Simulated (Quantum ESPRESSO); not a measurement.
## Easy axis of FePt (c/a = 1.322) with Quantum ESPRESSO

Which axis do the moments of FePt (c/a = 1.322) prefer, and by how much?

Calculated with Quantum ESPRESSO 7.5; PBE; plane waves with PseudoDojo 0.4.1 SR PBE standard potentials, then spin–orbit coupling on the fully relativistic files of the same set.

Report form: the programs' logs are mostly left out.

### Step 1. The structure

The structure is tetragonal, space group P4/mmm (No. 123). Conventional cell: a = 2.751 Å, b = 2.751 Å, c = 3.639 Å, α = 90.00°, β = 90.00°, γ = 90.00°. Fe has 8 Pt at 2.66 Å and 4 Fe at 2.75 Å nearest. Nearest to Pt lie 8 Fe at 2.66 Å and 4 Pt at 2.75 Å. Farther neighbours are not listed.

The lattice constants were typed from memory of published values and not checked against a source; the cell is strained from them at fixed volume.

### Step 2. Collinear run on scalar-relativistic files

Contents of pw.in:

```
&CONTROL
  calculation = 'scf'
  prefix = 'pwscf'
  outdir = './tmp'
  pseudo_dir = './pseudo'
  disk_io = 'low'
/
&SYSTEM
  ibrav = 0
  celldm(1) = 8
  nat = 2
  ntyp = 2
  ecutwfc = 76
  nbnd = 26
  occupations = 'smearing'
  smearing = 'fd'
  degauss = 0.00367493
  nspin = 2
  starting_magnetization(1) = 0.175
  starting_magnetization(2) = 0
/
&ELECTRONS
  conv_thr = 4d-11
  electron_maxstep = 150
  mixing_beta = 0.3
/
ATOMIC_SPECIES
Fe     55.8450 Fe.upf
Pt    195.0840 Pt.upf
CELL_PARAMETERS alat
   0.6499309076691    0.0000000000000    0.0000000000000
   0.0000000000000    0.6499309076691    0.0000000000000
   0.0000000000000    0.0000000000000    0.8595277548401
ATOMIC_POSITIONS crystal
Fe      0.0000000000    0.0000000000    0.0000000000
Pt      0.5000000000    0.5000000000    0.5000000000
K_POINTS automatic
10 10 10 0 0 0
```

Started as:

```sh
> OMP_NUM_THREADS=1 mpirun -n 4 pw.x -nk 4 -in pw.in > pw.out
```

Run time: 62 s. Hardware: 4 MPI ranks of Arm Neoverse V1, shared host; peak memory 0.43 GiB; 4.1 min of CPU time.

Spin moment in the atom's sphere by atom:

```
atom  spin moment in the atom's sphere (μB)
 Fe1                                   3.05
 Pt2                                   0.43
```

This step gave:

* smearing term TS: 0.008703 eV
* magnetization: 3.414 μB
* absolute magnetization: 3.593 μB
* final state: ferromagnetic

### Step 3. One pass along [001] on 10×10×10

Each pass runs in a folder of its own that holds a copy of a collinear save from that input. The collinear spin density is turned to the axis, and its potential is diagonalised once with spin–orbit coupling on fully relativistic PseudoDojo files; the sums over occupied states, with the smearing term, are then compared.

Contents of pass.in:

```
&CONTROL
  calculation = 'nscf'
  prefix = 'pwscf'
  outdir = './tmp'
  pseudo_dir = './pseudo_fr'
  disk_io = 'nowf'
/
&SYSTEM
  ibrav = 0
  celldm(1) = 8
  nat = 2
  ntyp = 2
  ecutwfc = 76
  nbnd = 48
  occupations = 'smearing'
  smearing = 'fd'
  degauss = 0.00367493
  noncolin = .true.
  lspinorb = .true.
  lforcet = .true.
  starting_magnetization(1) = 0.175
  angle1(1) = 0
  angle2(1) = 0
  starting_magnetization(2) = 0
  angle1(2) = 0
  angle2(2) = 0
/
&ELECTRONS
  conv_thr = 4d-11
  electron_maxstep = 150
  mixing_beta = 0.3
  startingpot = 'file'
  startingwfc = 'random'
  diago_thr_init = 1d-09
  diago_full_acc = .true.
/
ATOMIC_SPECIES
Fe     55.8450 Fe.upf
Pt    195.0840 Pt.upf
CELL_PARAMETERS alat
   0.6499309076691    0.0000000000000    0.0000000000000
   0.0000000000000    0.6499309076691    0.0000000000000
   0.0000000000000    0.0000000000000    0.8595277548401
ATOMIC_POSITIONS crystal
Fe      0.0000000000    0.0000000000    0.0000000000
Pt      0.5000000000    0.5000000000    0.5000000000
K_POINTS automatic
10 10 10 0 0 0
```

Started as:

```sh
> OMP_NUM_THREADS=1 mpirun -n 4 pw.x -nk 4 -in pass.in > pass.out
```

Run time: 93 s. Hardware: 4 MPI ranks; peak memory 0.28 GiB.

### Step 4. One pass along [100] on 10×10×10

Changes to pass.in since step 3:

```diff
@@ -21,6 +21,6 @@
   starting_magnetization(1) = 0.175
-  angle1(1) = 0
+  angle1(1) = 90
   angle2(1) = 0
   starting_magnetization(2) = 0
-  angle1(2) = 0
+  angle1(2) = 90
   angle2(2) = 0
```

The job ended after 2.5 min (4 MPI ranks; peak memory 0.28 GiB).

### Step 5. One pass along [001] on 14×14×14

Changes to pass.in since step 4:

```diff
@@ -21,6 +21,6 @@
   starting_magnetization(1) = 0.175
-  angle1(1) = 90
+  angle1(1) = 0
   angle2(1) = 0
   starting_magnetization(2) = 0
-  angle1(2) = 90
+  angle1(2) = 0
   angle2(2) = 0
@@ -47,2 +47,2 @@
 K_POINTS automatic
-10 10 10 0 0 0
+14 14 14 0 0 0
```

Wall time 3.5 min (4 MPI ranks); peak memory 0.29 GiB.

### Step 6. One pass along [100] on 14×14×14

Changes to pass.in since step 5:

```diff
@@ -21,6 +21,6 @@
   starting_magnetization(1) = 0.175
-  angle1(1) = 0
+  angle1(1) = 90
   angle2(1) = 0
   starting_magnetization(2) = 0
-  angle1(2) = 0
+  angle1(2) = 90
   angle2(2) = 0
```

The job ended after 6 min (4 MPI ranks; peak memory 0.29 GiB; 24 min of CPU time).

### Step 7. The smearing term

The sum of energies times occupations is what pw.x prints as eband (for fewer than 100 k points). With Fermi–Dirac smearing the quantity to compare holds −TS as well, computed here from the energies and weights in the run's XML file (meV a cell, from the first axis, mesh 14×14×14):

```
 axis  plain sum      −TS  free energy
[001]     0.0000   0.0000       0.0000
[100]     2.4354  -0.2011       2.2343
```

### Step 8. Anisotropy

A pass yields neither state nor moment: for the force theorem these columns are the collinear run's. Anisotropy, by row:

```
          way      mesh   axis          state  energy less the first axis' (meV a primitive cell)  largest spin moment (μB)  CPU time (s)
force theorem  10x10x10  [001]  ferromagnetic                                                   0                     3.052         371.1
force theorem  10x10x10  [100]  ferromagnetic                                               2.118                     3.052         611.4
force theorem  14x14x14  [001]  ferromagnetic                                                   0                     3.052         828.9
force theorem  14x14x14  [100]  ferromagnetic                                               2.234                     3.052          1446
```

### Step 9. Summary of results

```yaml
state: ferromagnetic
largest_spin_moment: 3.05 μB
easy_axis_of_those_tried_on_this_mesh: [001]
energy_along_100_less_001_force_theorem: 2.23 meV a primitive cell, 13 MJ/m³
```

On 14×14×14, leaving out the smearing term would shift a difference by 0.20 meV, against 2.2 meV for the largest. On this mesh the moments prefer [001] among the axes tried. By the force theorem the difference for the second axis goes 2.1 meV on 10×10×10 and 2.2 meV on 14×14×14, settled within a tenth between the last two meshes. Shape anisotropy is not included. The moments were started parallel in the primitive cell; if the crystal orders otherwise, its anisotropy is another. The cutoff lies under the 90 Ry that these files are usually run at.

[Logs and program files are shortened in this print: banners, set-up blocks, solver, clock and traceback lines can be left out without a mark of their own.]

[Logs are printed without paths, hosts, clocks, repeated set-up lines and the standing remarks that a program may print on its own settings, such as how far it seeks lower states.]

[Hosts, paths, dates, database ids (printed as entryN), source tags and the programs' standing remarks are cut or masked in the printed files.]

[Where a cell is said to come from a database of computed structures, the database is the Materials Project.]
